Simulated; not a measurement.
# 1T-ZrS2 bilayer, AA: gap against applied field, fitted and tested on a withheld row

System: 1T-ZrS2 bilayer, AA, 4 S and 2 Zr in the cell. Cell as run: a = 3.431, b = 3.431, c = 26.366 Å, angles 90.0, 90.0, 120.0°, 6 atoms. From the study “1T-ZrS2 bilayer (AA) in a perpendicular field”.

Method: plane-wave DFT, RPBE-D3(BJ), built-in PAW; response to a field along the normal, atoms held. Semilocal functionals give gaps that are too small, and excitons are not included. The field series itself is without spin-orbit coupling. RPBE with D3(BJ) overbinds, and the relaxed cell is some per cent too small.

The smaller of the gaps on the path and on the k-mesh, counted as 0 under 0.03 eV.

Computed values, one withheld:

| applied field (V/Å) | gap (eV) |
| --- | --- |
| -0.3 | 0.2791 |
| -0.1 | ? |
| 0 | 0.3128 |
| 0.1 | 0.3087 |
| 0.5 | 0.2312 |

Q: What gap should the row at applied field = -0.1 V/Å hold? Fit a suitable law to the other rows.

**Law.** A field shifts band edges to first order where they sit on different layers and to second order through mixing, so the gap is fitted as a parabola in the field. In symbols, E_g = c0 + c1 F + c2 F², with gap in eV.

**Fit.** Least squares on 4 rows gives c0 = 0.312037, c1 = 0.0076886 and c2 = -0.33901.

| applied field (V/Å) | computed | fit | computed − fit |
| --- | --- | --- | --- |
| -0.3 | 0.2791 | 0.27922 | -0.00012 |
| 0 | 0.3128 | 0.31204 | 0.00076 |
| 0.1 | 0.3087 | 0.30942 | -0.00072 |
| 0.5 | 0.2312 | 0.23113 | 0.00007 |

The linear term is 0.00769 eV per V/Å and the quadratic one -0.339 eV per (V/Å)².

**Prediction.** At applied field = -0.1 V/Å the law predicts 0.30788 eV. The computed value is 0.3087 eV, 0.00082 above the prediction (0.3 % of it). The row lies between fitted rows, so this is an interpolation.

Measured cost of this study's runs, whether or not they are used above (RPBE-D3(BJ), ZrS2, 6 atoms, k-mesh 18×18×1, cutoff 420 eV), all on 4 threads of Arm Neoverse N1, shared host:

| run | runs | wall time |
| --- | --- | --- |
| SCF, bands and DOS | 2 | 43 s each |
| SCF and bands | 3 | 25 to 28 s each |

[Hosts, paths, dates, database ids (printed as entryN), source tags and the programs' standing remarks are cut or masked in the printed files.]

[Maps of the electrostatic potential energy from the program leave out the sawtooth potential of an applied field or a dipole correction, so their vacuum need not be flat; planar profiles and work functions include it.]
